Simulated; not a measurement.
# ZrGeTe3 (built on the sites of a database entry of ZrPbO3): a soft mode frozen in

Aim: this structure of ZrGeTe3 (built on the sites of a database entry of ZrPbO3) is to be tested for unstable modes, and one is followed downhill.

Main program and level: unnamed code; DFT PBEsol, scalar-relativistic, plane waves, PAW.

The structure was built from a prototype and need not be the compound's stable phase.

## 1. The starting structure

The structure is cubic, space group Pm-3m (No. 221). The conventional cell has a = 5.495 Å, b = 5.495 Å, c = 5.495 Å, α = 90.00°, β = 90.00°, γ = 90.00°. Nearest to Zr lie 6 Te at 2.75 Å. Ge has 12 Te at 3.89 Å nearest. Te has 2 Zr at 2.75 Å nearest. Farther neighbours and most contacts between anions are not listed.

## 2. The dispersion

The cell comes from relaxations at this level that are not shown. Stability and thermal properties need the whole zone. Linear response on a 2×2×2 q mesh gives force constants as far as a supercell of that size would.

File input.yaml:

```yaml
crystal:
  lattice:
    - [5.4945053089, 0.0, 0.0]
    - [0.0, 5.4945053089, 0.0]
    - [0.0, 0.0, 5.4945053089]
  atoms:
    - { symbol: Zr, position: [0.0, 0.0, 0.0] }
    - { symbol: Ge, position: [0.5, 0.5, 0.5] }
    - { symbol: Te, position: [0.5, 0.0, 0.0] }
    - { symbol: Te, position: [0.0, 0.0, 0.5] }
    - { symbol: Te, position: [0.0, 0.5, 0.0] }
kpoints:
  mp_grid: { grid: [6, 6, 6] }
hamiltonian:
  xc: pbesol
scf:
  occupations: { method: methfessel_paxton, width: 0.15 }
output:
  eigenvalues: true
phonons:
  method: dfpt
  qmesh: [2, 2, 2]
  temperatures: { t_max: 1000, t_step: 50 }
  qpath:
    path:
      - [[0.0, 0.0, 0.0], [0.0, 0.5, 0.0], [0.5, 0.5, 0.0], [0.0, 0.0, 0.0], [0.5, 0.5, 0.5], [0.0, 0.5, 0.0]]
      - [[0.5, 0.5, 0.5], [0.5, 0.5, 0.0]]
    npoints: 10
```

Launch:

```sh
dft run input.yaml --threads 8 --pin off --max-ram 14336MiB --backend cpu --events-out ev --progress --plain --runs-dir out
```

Numbers of over 12 decimals in the logs are rounded to 6 here.

The log of the run:

```text
Engine: dft, aarch64-unknown-linux-gnu
Pseudopotentials: kind: paw
Pseudopotential: Zr, paw, valence charge 12, recommended cutoff 420 eV (normal), Zr.paw
Pseudopotential: Ge, paw, valence charge 14, recommended cutoff 420 eV (normal), Ge.paw
Pseudopotential: Te, paw, valence charge 16, recommended cutoff 420 eV (normal), Te.paw
Functional definition: PBEsol
  exchange = pbesol_x
  correlation = pbesol_c
Crystal: 5 atoms, lattice volume = 165.877 Å³
Basis set: ecut = 420 eV, 3239 PW (Γ), exchange–correlation on 80×80×80 points (8 copies of the dense FFT grid, shifted against one another)
Bands: 45, of which v1, the nominal top of the filled ones, is band 37 counted from 1 (36 counted from 0)
Symmetry: 48 space group operations
k-points: 20 of 216
Non-local potential: Zr, projectors of the file, l = 0: 3, l = 1: 2, l = 2: 2, l = 3: 2
Non-local potential: Ge, projectors of the file, l = 0: 2, l = 1: 2, l = 2: 3, l = 3: 1
Non-local potential: Te, projectors of the file, l = 0: 2, l = 1: 2, l = 2: 2, l = 3: 2
PAW form: soft (Blöchl's): semilocal exchange-correlation on the pseudo side does not see the compensation charge
PAW frozen core: Zr, regenerated for the run's functional, and the local potential with it (the file was generated under x = pbe(κ = 0.804, μ = 0.219515), c = pbe(β = 0.066725))
PAW frozen core: Ge, regenerated for the run's functional, and the local potential with it (the file was generated under x = pbe(κ = 0.804, μ = 0.219515), c = pbe(β = 0.066725))
PAW frozen core: Te, regenerated for the run's functional, and the local potential with it (the file was generated under x = pbe(κ = 0.804, μ = 0.219515), c = pbe(β = 0.066725))
PAW one-centre angular grid: Zr, 590 points (default); XC on 64 Gauss nodes
PAW one-centre angular grid: Ge, 590 points (default); XC on 64 Gauss nodes
PAW one-centre angular grid: Te, 590 points (default); XC on 64 Gauss nodes
Initial density: superposition of atomic densities (neutral atoms: chi_scale 0, normalization atom), corrected by the library's trained network
Initial wavefunctions: pseudopotential atomic-orbital guess
Functional: x = pbesol(κ = 0.804, μ = 0.123457), c = pbesol(β = 0.046)
SCF iter   1: F=—  HF=-29085.830716 eV  |F-HF|=—  |Δ(HF+E_count)|=         —  Δρ=2.47e-3  dr2=1.69e-2  ethr=1.77e-3  ⟨swp⟩=6.7  Hψ=3615  notcnv=0
preconditioner: auto → LDOS  [metal: Δε(μ)=0.018 eV  Ē_g=6.660 eV  σ=0.150 eV  W_gap=0.10  n_scr=32 (ndim 8)  ℏωp=14.7 eV  f_vac=0.017  D(μ)=6.69/eV (n_scr^D=56)  β→1.0]
SCF iter   2: F=—  HF=-29085.828067 eV  |F-HF|=—  |Δ(HF+E_count)|=   2.65e-3  S|Δr|=    0.00e0  Δρ=1.06e-3  dr2=2.40e-3  ethr=2.29e-5  ⟨swp⟩=2.0  Hψ=1803  notcnv=0
SCF iter   3: F=—  HF=-29085.827760 eV  |F-HF|=—  |Δ(HF+E_count)|=   3.07e-4  S|Δr|=    0.00e0  Δρ=4.84e-4  dr2=7.31e-4  ethr=3.24e-6  ⟨swp⟩=2.0  Hψ=1619  notcnv=0
SCF iter   4: F=—  HF=-29085.827496 eV  |F-HF|=—  |Δ(HF+E_count)|=   2.64e-4  S|Δr|=    0.00e0  Δρ=1.97e-4  dr2=7.02e-5  ethr=9.88e-7  ⟨swp⟩=2.0  Hψ=1148  notcnv=0  defer=1
SCF iter   5: F=—  HF=-29085.827480 eV  |F-HF|=—  |Δ(HF+E_count)|=   1.69e-5  S|Δr|=    0.00e0  Δρ=6.52e-5  dr2=1.26e-5  ethr=9.49e-8  ⟨swp⟩=2.0  Hψ=1619  notcnv=0
SCF iter   6: F=—  HF=-29085.827476 eV  |F-HF|=—  |Δ(HF+E_count)|=   3.77e-6  S|Δr|=    0.00e0  Δρ=2.00e-5  dr2=1.05e-6  ethr=1.71e-8  ⟨swp⟩=2.0  Hψ=1053  notcnv=0
SCF iter   7: F=—  HF=-29085.827477 eV  |F-HF|=—  |Δ(HF+E_count)|=   8.11e-7  S|Δr|=    0.00e0  Δρ=3.98e-6  dr2=4.29e-8  ethr=1.42e-9  ⟨swp⟩=2.0  Hψ=1606  notcnv=0
SCF iter   8: F=—  HF=-29085.827477 eV  |F-HF|=—  |Δ(HF+E_count)|=  2.33e-10  S|Δr|=    0.00e0  Δρ=7.18e-7  dr2=1.78e-9  ethr=5.80e-11  ⟨swp⟩=2.0  Hψ=1368  notcnv=0
SCF iter   9: F=—  HF=-29085.827477 eV  |F-HF|=—  |Δ(HF+E_count)|=    0.00e0  S|Δr|=    0.00e0  Δρ=1.10e-7  dr2=4.39e-11  ethr=2.40e-12  ⟨swp⟩=2.0  Hψ=1447  notcnv=0
SCF iter  10: F=-29085.827477 eV  HF=-29085.827477 eV  |F-HF|=7.28e-12  |Δ(HF+E_count)|=  1.46e-11  S|Δr|=    0.00e0  Δρ=1.27e-8  dr2=3.58e-13  ethr=1.00e-12  ⟨swp⟩=10.8  Hψ=4565  notcnv=0
SCF 1 converged in 10 iterations: F = -29085.827477 eV  dr2 = 3.58e-13
  greatest PAW one-centre occupation: 0.998 electrons in one spin orbital (limit 2), on the Ge atom at site 1 (counted from 0), in its partial waves of l = 2
Initial density: read from a saved state, or passed on in memory by an earlier SCF of this step, an earlier step, the calling program or the single point that the run made first
iter 1 solved again at ethr=3.21e-7 eV; its pass at ethr=3.10e-3 eV (dr2=2.38e-4 eV) is discarded
SCF iter   1: F=—  HF=-29085.827476 eV  |F-HF|=—  |Δ(HF+E_count)|=         —  Δρ=8.24e-7  dr2=7.66e-10  ethr=3.21e-7  ⟨swp⟩=3.2  Hψ=5739  notcnv=0
eigensolver tolerance schedule: the retry pair's looser diagonalisation over-reported the residual by 310354.49 of it (diagonalisation noise at an unbounded share of the residual, at the tolerance the schedule requests for it); recorded, not acted on — ethr = c·dr2/N_el stays at c = 1.0e-1
preconditioner: auto → LDOS  [metal: Δε(μ)=0.004 eV  Ē_g=6.656 eV  σ=0.150 eV  W_gap=0.02  n_scr=32 (ndim 8)  ℏωp=14.7 eV  f_vac=0.016  D(μ)=6.93/eV (n_scr^D=56)  β→1.0]
SCF iter   2: F=—  HF=-29085.827477 eV  |F-HF|=—  |Δ(HF+E_count)|=   6.26e-7  S|Δr|=    0.00e0  Δρ=9.71e-7  dr2=1.18e-9  ethr=1.03e-12  ⟨swp⟩=4.7  Hψ=3004  notcnv=0
SCF iter   3: F=—  HF=-29085.827477 eV  |F-HF|=—  |Δ(HF+E_count)|=  6.37e-10  S|Δr|=    0.00e0  Δρ=4.56e-7  dr2=2.31e-10  ethr=1.03e-12  ⟨swp⟩=3.0  Hψ=1742  notcnv=0
SCF iter   4: F=—  HF=-29085.827477 eV  |F-HF|=—  |Δ(HF+E_count)|=  2.91e-11  S|Δr|=    0.00e0  Δρ=3.20e-7  dr2=1.12e-10  ethr=1.00e-12  ⟨swp⟩=1.0  Hψ=900  notcnv=0
SCF iter   5: F=—  HF=-29085.827477 eV  |F-HF|=—  |Δ(HF+E_count)|=  2.91e-11  S|Δr|=    0.00e0  Δρ=2.03e-7  dr2=4.46e-11  ethr=1.00e-12  ⟨swp⟩=1.0  Hψ=900  notcnv=0
SCF iter   6: F=—  HF=-29085.827477 eV  |F-HF|=—  |Δ(HF+E_count)|=  7.28e-12  S|Δr|=    0.00e0  Δρ=1.54e-7  dr2=2.67e-11  ethr=1.00e-12  ⟨swp⟩=1.0  Hψ=900  notcnv=0
SCF iter   7: F=—  HF=-29085.827477 eV  |F-HF|=—  |Δ(HF+E_count)|=  1.46e-11  S|Δr|=    0.00e0  Δρ=1.16e-7  dr2=1.54e-11  ethr=1.00e-12  ⟨swp⟩=1.0  Hψ=900  notcnv=0
SCF iter   8: F=-29085.827477 eV  HF=-29085.827477 eV  |F-HF|=2.91e-11  |Δ(HF+E_count)|=  7.28e-12  S|Δr|=    0.00e0  Δρ=8.36e-8  dr2=8.22e-12  ethr=1.00e-12  ⟨swp⟩=2.8  Hψ=1752  notcnv=0
SCF 2 converged in 8 iterations: F = -29085.827477 eV  dr2 = 8.22e-12
phonons: the bands overlap, so this run is a metal and interpolates without the dipole-dipole term. If the crystal is really an insulator or semiconductor, its LO-TO splitting is missing
NSCF: frozen V_eff on 20 k-points
WARN: eigensolver did not converge (k=15): 1 band(s) unlocked after 20 sweeps at ethr=1.57e-12 eV (storage-precision floor; scheduled 1.00e-12 eV) (lowest unlocked band 44, counted from 0; max residual 5.09e-6 eV among the unlocked bands, 5.09e-6 eV over every band; other slots of this pass that fall short are told together in one closing line; warning suppressed until the next SCF loop or pass starts)
NSCF: frozen V_eff on 64 k-points
DFPT response loops at q = (0, 0, 0) (fractional): preconditioner auto → Kerker (q_TF=auto, 2.385 Å⁻¹) (partly filled bands, converged f_vac=0.016); β = 1.00, the filter's whole step (`scf.mixing.beta` (0.50) is not read by the response loops under this deck's `scf.mixing.preconditioner`; to damp them name `kerker` or `kerker_dos`, under which they read `scf.mixing.beta`, and type it under 1.00, their step now; both keys bind the ground state too); Broyden in place of MSR1
NSCF: frozen V_eff on 128 k-points
DFPT response loops at q = (0, 0, -0.5) (fractional): mixed as the last ones told, above
NSCF: frozen V_eff on 128 k-points
DFPT response loops at q = (0, -0.5, -0.5) (fractional): mixed as the last ones told, above
NSCF: frozen V_eff on 128 k-points
DFPT response loops at q = (-0.5, -0.5, -0.5) (fractional): mixed as the last ones told, above
SCF converged after 10 iterations
Stability not checked: this state was not tested for a lower state beside it, because cold or Methfessel-Paxton smearing, or corrected tetrahedra, fill the levels in a way that the test cannot read (fill_not_monotonic; see scf.lower_state_search)
Free energy (F): -29085.827477 eV
Harris-Foulkes:  -29085.827477 eV  (|F-HF|=7.28e-12)
Internal energy: -29085.818774 eV  (E = F + TS)
E sigma→0 (E₀):  -29085.825301 eV
Entropy (-TS):   -0.008702 eV (-1.740 meV/atom)
Fermi energy:    7.796015 eV
--- Per-component energies (eV) ---
  E_band       = -1165.390595
  E_kinetic    = 983.515294
  E_local      = -7562.502935  (includes V_loc(G=0)·N_el)
  E_nonlocal   = -428.053605
  E_hartree    = 3965.195928
  E_xc         = -602.800986
  E_vxc        = -563.734398  (∫ρ·V_xc dr)
  E_paw        = -18627.696012  (= ΣΔE_a)
  E_vpaw       = -1525.006476  (= ΣTr[D̂ρ^β])
  E_aug_tail   = -0.000316  (compensation charges beyond the density's cutoff)
  E_ewald      = -6815.684244
  E_core_change = 2.208102  (= ΣΔE_core)
  E_smearing   = -0.008702  (= −TS)
  E_closure    = 0.000000  (closes the sum)
  Σ components = -29085.827477   (vs F -29085.827477, Δ=0.00e0)
--- Band table (eV; the first three rows and the last of 20) ---
  k-point 0: bands = [... 33 lower, 6.8252, 7.1817, 7.1817, 7.1817, 7.7462, 7.7462, 7.7462, 9.4579, ... 4 higher]
  k-point 1: bands = [... 33 lower, 6.5899, 6.6683, 7.1406, 7.1406, 7.7592, 8.3844, 8.3844, 8.8020, ... 4 higher]
  k-point 2: bands = [... 33 lower, 6.1316, 6.3976, 7.2958, 7.2958, 7.7858, 7.9724, 8.4941, 8.4941, ... 4 higher]
  k-point 19: bands = [... 33 lower, 4.3182, 8.3320, 8.3320, 8.3320, 8.4503, 8.4503, 8.4503, 10.9905, ... 4 higher]
--- Phonons (Γ-DFPT): 4 representative perturbations + reference (Σ response iterations 12) ---
  ASR residual: 1.022e-4 → 0.000e0 eV/Å²; symmetrization residual: 2.427e-5 eV/Å²
  ASR residual per site (eV/Å²): 1.93e-5 1.69e-5 1.02e-4 1.02e-4 1.02e-4
  Γ frequencies (cm⁻¹): -117.98 -117.98 -117.98 -79.71 -79.71 -79.71 -52.22 -52.22 -52.22 0.00 0.00 0.00 215.55 215.55 215.55
--- Phonons (arbitrary-q DFPT): 4 irreducible q on the 2×2×2 mesh ---
  q = [0.0000, 0.0000, 0.0000] (star 1, of the zone-centre solve; hermiticity 3.88e-6, symmetrization 7.17e-12): -117.98 -117.98 -117.98 -79.71 -79.71 -79.71 -52.22 -52.22 -52.22 -0.00 0.00 0.00 215.55 215.55 215.55
  q = [0.0000, 0.0000, -0.5000] (star 3, 9 solved perturbations in 504 linear systems a pass and spin channel, the states on 64 of 216 k-point pairs; hermiticity 1.10e-6, symmetrization 1.87e-11): -113.47 -113.47 -89.44 -80.90 -70.49 -70.49 -46.34 -46.34 -27.91 10.16 10.16 173.75 184.69 219.10 219.10
  q = [0.0000, -0.5000, -0.5000] (star 3, 9 solved perturbations in 504 linear systems a pass and spin channel, the states on 64 of 216 k-point pairs; hermiticity 2.12e-6, symmetrization 3.71e-12): -122.40 -122.40 -102.92 -92.43 -52.86 -45.76 -45.76 -31.02 -31.02 55.47 161.05 164.79 164.79 194.02 222.06
  q = [-0.5000, -0.5000, -0.5000] (star 1, 4 solved perturbations in 184 linear systems a pass and spin channel, the states on 64 of 216 k-point pairs; hermiticity 1.89e-6, symmetrization 2.51e-11): -110.21 -110.21 -110.21 -91.91 -91.91 -91.91 62.08 62.08 62.08 155.53 155.53 155.53 156.00 156.00 204.12
  sum rule: each row above includes the acoustic sum rule's correction from the zone centre's row sums; it moved no ω² by more than (0.47 cm⁻¹)²
  mesh force constants: q→R imaginary residual 4.58e-18; ASR residual 1.022e-4 → 0.000e0 eV/Å²; symmetrization residual 8.882e-15 eV/Å²
  interpolated dispersion: 62 rows × 15 modes
  density of states and harmonic sums: on the 12×12×12 q-mesh, interpolated from the force constants of a 2×2×2 supercell (no non-analytic term)
  largest difference from the sums on the solved wave vectors: F 2.78e-1 eV, S 3.87e-4 and C_V 1.11e-4 eV/K
  zero-point energy: 0.058178 eV/cell   skipped modes (ω ≤ 0): 665, of them read as no rigid motion or as one in doubt: 662 (7.732e0 modes/cell left out, lowest -122.40 cm⁻¹)   left out of the sums: 5.16e-1 of the cell's modes: C_V's classical limit lies that fraction below 3 k_B per atom; for a crystal, a wire or a layer, F and S can be off by more, and a phonons.interpolated_qmesh denser along its periods is the remedy for the sampling
```

Wall time 2.6 min (8 threads of Arm Neoverse V2, shared host); peak memory 1.8 GiB; 19 min of CPU time.

In the SCF lines HF is the Harris–Foulkes energy and dr2 the Hartree energy of the density residual, in eV; the loop may stop once dr2 is under the threshold and the program's other checks hold. Hψ counts applications of the Hamiltonian.

Numbers from this step:

```
volume per atom                                         : 33.18 Å³
gap on the k-mesh                                       : 0 eV
sum-rule residual before enforcement                    : 1.02e-4 eV/Å²
lowest frequency on the path                            : -122.4 cm⁻¹
point group                                             : m-3m
highest frequency on the path or at a solved wavevector : 222.1 cm⁻¹
highest optical mode at the zone centre (no LO-TO term) : 215.6 cm⁻¹
lowest optical zone-centre mode                         : -118.0 cm⁻¹
lowest mode on the q mesh (acoustic modes at Γ apart)   : -122.4 cm⁻¹
```

Frequencies (cm⁻¹) solved at each irreducible wavevector; negative means imaginary. Frequencies by wavevector, by row:

| q in reciprocal lattice units | star | mode 1 | mode 2 | mode 3 | mode 4 | mode 13 | mode 14 | mode 15 |
| --- | --- | --- | --- | --- | --- | --- | --- | --- |
| 0 0 0 | 1 | -118 | -118 | -118 | -79.7 | 215.6 | 215.6 | 215.6 |
| 0 0 -0.5 | 3 | -113.5 | -113.5 | -89.4 | -80.9 | 184.7 | 219.1 | 219.1 |
| 0 -0.5 -0.5 | 3 | -122.4 | -122.4 | -102.9 | -92.4 | 164.8 | 194 | 222.1 |
| -0.5 -0.5 -0.5 | 1 | -110.2 | -110.2 | -110.2 | -91.9 | 156 | 156 | 204.1 |

Interpolated from a 2×2×2 q mesh. The phonon branches at the labelled points (cm⁻¹):

| point | branch 1 | branch 2 | branch 3 | branch 4 | branch 12 | branch 13 | branch 14 | branch 15 |
| --- | --- | --- | --- | --- | --- | --- | --- | --- |
| Γ | -118 | -118 | -118 | -80 | 0 | 216 | 216 | 216 |
| halfway | -116 | -116 | -105 | -80 | 102 | 210 | 217 | 217 |
| X | -114 | -114 | -89 | -81 | 174 | 185 | 219 | 219 |
| halfway | -118 | -111 | -104 | -92 | 169 | 180 | 212 | 221 |
| M | -122 | -122 | -103 | -92 | 165 | 165 | 194 | 222 |
| halfway | -118 | -111 | -107 | -87 | 103 | 205 | 214 | 219 |
| Γ | -118 | -118 | -118 | -80 | 0 | 216 | 216 | 216 |
| halfway | -114 | -114 | -104 | -87 | 104 | 205 | 205 | 218 |
| R | -110 | -110 | -110 | -92 | 156 | 156 | 156 | 204 |
| halfway | -112 | -111 | -111 | -91 | 165 | 176 | 205 | 217 |
| X | -114 | -114 | -89 | -81 | 174 | 185 | 219 | 219 |
| jump to R | -110 | -110 | -110 | -92 | 156 | 156 | 156 | 204 |
| halfway | -116 | -116 | -102 | -98 | 160 | 160 | 187 | 214 |
| M | -122 | -122 | -103 | -92 | 165 | 165 | 194 | 222 |

Symmetry leaves 4 wavevectors to solve. The lowest mode among them, the acoustic zeros apart, lies at q = (0, -0.5, -0.5) and is imaginary, 122.4i cm⁻¹, so the energy falls along it.

## 3. The mode frozen in, largest atomic shift 0 Å

The mode followed lies at q = (0, -0.5, -0.5) with frequency 122.4i cm⁻¹ and is 2-fold degenerate, the softest among the wavevectors solved. At small amplitude the distorted cell has space group no. 51 by a symmetry search on the positions. The undistorted cell that holds it gives the zero of energy on the same k mesh.

System of this step: ZrGeTe3 (built on the sites of a database entry of ZrPbO3). The structure is cubic, space group Pm-3m (No. 221). The conventional cell has a = 5.495 Å, b = 5.495 Å, c = 5.495 Å, α = 90.00°, β = 90.00°, γ = 90.00°. Nearest to Zr lie 6 Te at 2.75 Å. Ge has 12 Te at 3.89 Å nearest. Nearest to Te lie 2 Zr at 2.75 Å. Te has 2 Zr at 2.75 Å nearest. Farther neighbours and most contacts between anions are not listed.

File input.yaml:

```yaml
crystal:
  lattice:
    - [-5.4945053089, 0.0, 0.0]
    - [0.0, -5.4945053089, -5.4945053089]
    - [0.0, -5.4945053089, 5.4945053089]
  atoms:
    - { symbol: Zr, position: [1.0, 1.0, 0.0] }
    - { symbol: Zr, position: [1.0, 0.5, 0.5] }
    - { symbol: Ge, position: [0.5, 0.0, 0.5] }
    - { symbol: Ge, position: [0.5, 0.5, 0.0] }
    - { symbol: Te, position: [0.5, 0.5, 0.5] }
    - { symbol: Te, position: [0.5, 0.0, 0.0] }
    - { symbol: Te, position: [0.0, 0.25, 0.75] }
    - { symbol: Te, position: [0.0, 0.75, 0.25] }
    - { symbol: Te, position: [1.0, 0.75, 0.75] }
    - { symbol: Te, position: [1.0, 0.25, 0.25] }
kpoints:
  mp_grid: { grid: [6, 4, 4] }
hamiltonian:
  xc: pbesol
scf:
  occupations: { method: methfessel_paxton, width: 0.15 }
output:
  forces: true
  stress: true
  eigenvalues: true
```

The log of the run:

```text
[...]
Crystal: 10 atoms, lattice volume = 331.754 Å³
Basis set: ecut = 420 eV, 6455 PW (Γ), exchange–correlation on 80×108×108 points (8 copies of the dense FFT grid, shifted against one another)
Bands: 89, of which v1, the nominal top of the filled ones, is band 74 counted from 1 (73 counted from 0)
Symmetry: 32 space group operations
[...]
k-points: 24 of 96
[...]
k-point 0: bands = [... 70 lower, 7.1803, 7.1803, 7.1812, 7.5469, 7.7393, 7.7397, 7.7397, 8.2648, ... 11 higher]
  k-point 1: bands = [... 70 lower, 6.8198, 6.8847, 6.9175, 7.7731, 7.8359, 8.1115, 8.2885, 8.3065, ... 11 higher]
  k-point 2: bands = [... 70 lower, 6.5311, 6.5311, 7.2161, 7.2161, 8.0115, 8.0115, 8.2132, 8.2132, ... 11 higher]
  k-point 23: bands = [... 70 lower, 5.6223, 5.6223, 7.5461, 7.5461, 8.2784, 8.2784, 9.1118, 9.1118, ... 11 higher]
[key lines of the parts left out:]
SCF converged after 7 iterations
Free energy (F): -58171.690226 eV
Fermi energy:    7.807294 eV
P = ⅓ Tr σ = -0.0364 GPa (-0.364 kbar)
```

Run time: 5.5 s. Hardware: 8 threads; peak memory 1.7 GiB.

Numbers from this step:

```
pressure                         : -0.03644 GPa
energy from the undistorted cell : 0 meV/atom
```

The run ends at a pressure of -0.04 GPa.

(Part 1 of 2 ends here.)

[Logs are printed without paths, hosts, clocks, repeated set-up lines and the standing remarks that a program may print on its own settings, such as how far it seeks lower states.]

[Hosts, paths, dates, database ids (printed as entryN), source tags and the programs' standing remarks are cut or masked in the printed files.]
